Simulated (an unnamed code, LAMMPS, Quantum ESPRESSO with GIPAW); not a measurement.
# From local structure to NMR parameters in P4Ba4O14

The model is a phosphate glass of 22 atoms, P4Ba4O14, relaxed by DFT.

```
P Ba O
1.0
     8.18016    0.02176   -0.90764
     0.02176    7.14675   -0.40694
    -0.90764   -0.40694    7.42131
P Ba O
4 4 14
Direct
  0.70297 0.44782 0.30626
  0.02382 0.00067 0.69113
  0.24331 0.74406 0.93055
  0.66095 0.98261 0.72221
  0.85841 0.48755 0.85572
  0.68152 0.88835 0.23526
  0.28654 0.68318 0.42871
  0.39016 0.29290 0.96615
  0.31703 0.62490 0.78550
  0.63789 0.18594 0.79948
  0.52630 0.54710 0.26558
  0.70462 0.84603 0.86809
  0.52609 0.91661 0.54972
  0.81157 0.54517 0.19518
  0.09258 0.95924 0.52101
  0.34988 0.91201 0.03629
  0.07408 0.18426 0.81254
  0.06348 0.82743 0.81700
  0.66588 0.23957 0.22439
  0.78505 0.47317 0.51228
  0.82533 0.98522 0.62251
  0.17912 0.61575 0.05288
```

Atoms are numbered through the whole cell, in this order.

```
atom      surroundings    further  mean bond (Å)  bridge angle (°)
  P1                Q0          -          1.560                 -
  P2                Q2   next 2 P          1.562               134
  P3                Q1   next 1 P          1.569               131
  P4                Q1   next 1 P          1.569               137
 Ba5             Ba[7]          -          2.780                 -
 Ba6             Ba[7]          -          2.773                 -
 Ba7             Ba[5]          -          2.661                 -
 Ba8             Ba[7]          -          2.785                 -
  O9  non-bridging P-O  near 2 Ba          1.536                 -
 O10  non-bridging P-O  near 2 Ba          1.532                 -
 O11  non-bridging P-O  near 3 Ba          1.591                 -
 O12  non-bridging P-O  near 2 Ba          1.525                 -
 O13  non-bridging P-O  near 2 Ba          1.530                 -
 O14  non-bridging P-O  near 2 Ba          1.569                 -
 O15  non-bridging P-O  near 1 Ba          1.508                 -
 O16  non-bridging P-O  near 2 Ba          1.529                 -
 O17  non-bridging P-O  near 2 Ba          1.516                 -
 O18    bridging P-O-P  near 1 Ba          1.647               131
 O19  non-bridging P-O  near 2 Ba          1.553                 -
 O20  non-bridging P-O  near 1 Ba          1.527                 -
 O21    bridging P-O-P  near 1 Ba          1.644               137
 O22  non-bridging P-O  near 3 Ba          1.544                 -
```

Estimate the calculated NMR parameters of the sites listed (PBE; shieldings by GIPAW, field gradients by a separate PAW run).

To turn shieldings into shifts, lines fitted to measured solids are used. 31P: δ = (280.8 − σ) / 1.327, zero at 85 % H3PO4, fitted to 6 measured sites in AlPO4, BPO4, CaHPO4·2H2O, GaPO4, Li3PO4 and NH4H2PO4, with a scatter of 0.93 ppm (standard error over the points kept). Those crystals were relaxed in atoms and cell by the unnamed code on the PAW set used for this model (soft_1). The σ that goes into the line is σ_iso plus the shape term of a spherical sample, 7.5 ppm here.

σ_iso holds no macroscopic shape term. C_Q is for 137Ba and 17O.

```
atom  σ_iso (ppm)  span (ppm)  δ_iso (ppm)  C_Q (MHz)   η_Q
  P1        285.3        83.3         -9.1          -     -
  P2        300.7       228.1        -20.6          -     -
  P3        281.0       164.9         -5.8          -     -
  P4        289.0       177.6        -11.8          -     -
 Ba5         5200         319            -      -90.0  0.38
 Ba6         5192         506            -      -95.4  0.66
 Ba7         5280         350            -       89.8  0.93
 Ba8         5135         326            -       77.2  0.94
  O9         88.7        92.8            -      -5.44  0.29
 O10         92.0       116.1            -      -5.68  0.43
 O11         50.7        86.9            -      -5.05  0.11
 O12        103.8        83.2            -      -5.61  0.14
 O13         93.7       143.7            -      -5.62  0.28
 O14         58.2       135.1            -      -5.30  0.02
 O15        121.0       122.5            -      -5.30  0.23
 O16        108.7        84.9            -      -5.49  0.24
 O17        106.7        84.1            -      -5.44  0.19
 O18        103.7        90.6            -      -8.22  0.58
 O19         53.7       150.6            -      -5.23  0.12
 O20         92.0       225.0            -      -5.18  0.11
 O21        113.5        88.1            -      -8.21  0.46
 O22         95.1        54.6            -      -5.40  0.08
```

Non-bridging oxygens have smaller couplings than bridging ones (mean P_Q 5.4 against 8.6 MHz), as their bonds to the modifiers are more ionic. The mean 31P shift doesn't fall clearly at every step from Q0 to Q2 here (+0.2 and -11.8 ppm per bridge), as the usual order would have it; the classes hold few atoms. Over the 12 sites of class non-bridging P-O, σ_iso falls with the mean bond length, by 9.0 ppm for each 0.01 Å (correlation -0.92). A cell this small, quenched at 10 K/ps, samples local units but gives no reliable shares of them. Strain and the lack of motion tend to raise the couplings of tetrahedral and modifier sites above measured ones. With so few bridging anions this composition lies at or beyond the edge of glass formation, so the cell is a disordered model more than a glass that can be cast. In tests on four oxide crystals this set-up gave field gradients 4 to 9 % above those of a second PAW code at oxygen, and 6 % below at Al in corundum. Spin-orbit coupling is missing, which matters for the heavy atoms and their light neighbours. Semilocal functionals place the empty d states of Ba too low, which deshields neighbouring O and F too much. The k mesh (2×2×2, shifted) is coarse and was not converged for this cell.

Wall times in the study that this comes from, which may hold more runs than are used here (PBE, Ba2P2O7, 22 atoms, k-mesh 2×2×2), on shared hosts:

| program | run | cutoff | hardware | wall time |
| --- | --- | --- | --- | --- |
| unnamed code | SCF and fields at the nuclei | 420 eV | 4 threads of Arm Neoverse V1 | 11 s |

Each time is that of one step. Some steps read the files of earlier runs, which need not all be listed here.

[Logs are printed without paths, hosts, clocks, repeated set-up lines and the standing remarks that a program may print on its own settings, such as how far it seeks lower states.]

[Hosts, paths, dates, database ids (printed as entryN), source tags and the programs' standing remarks are cut or masked in the printed files.]

[Where a shifted k mesh is named, it is that of the shielding runs; field gradients and relaxations by the unnamed code can have run on the unshifted mesh.]

[This study's Quantum ESPRESSO runs used a patched development version (8.0dev).]
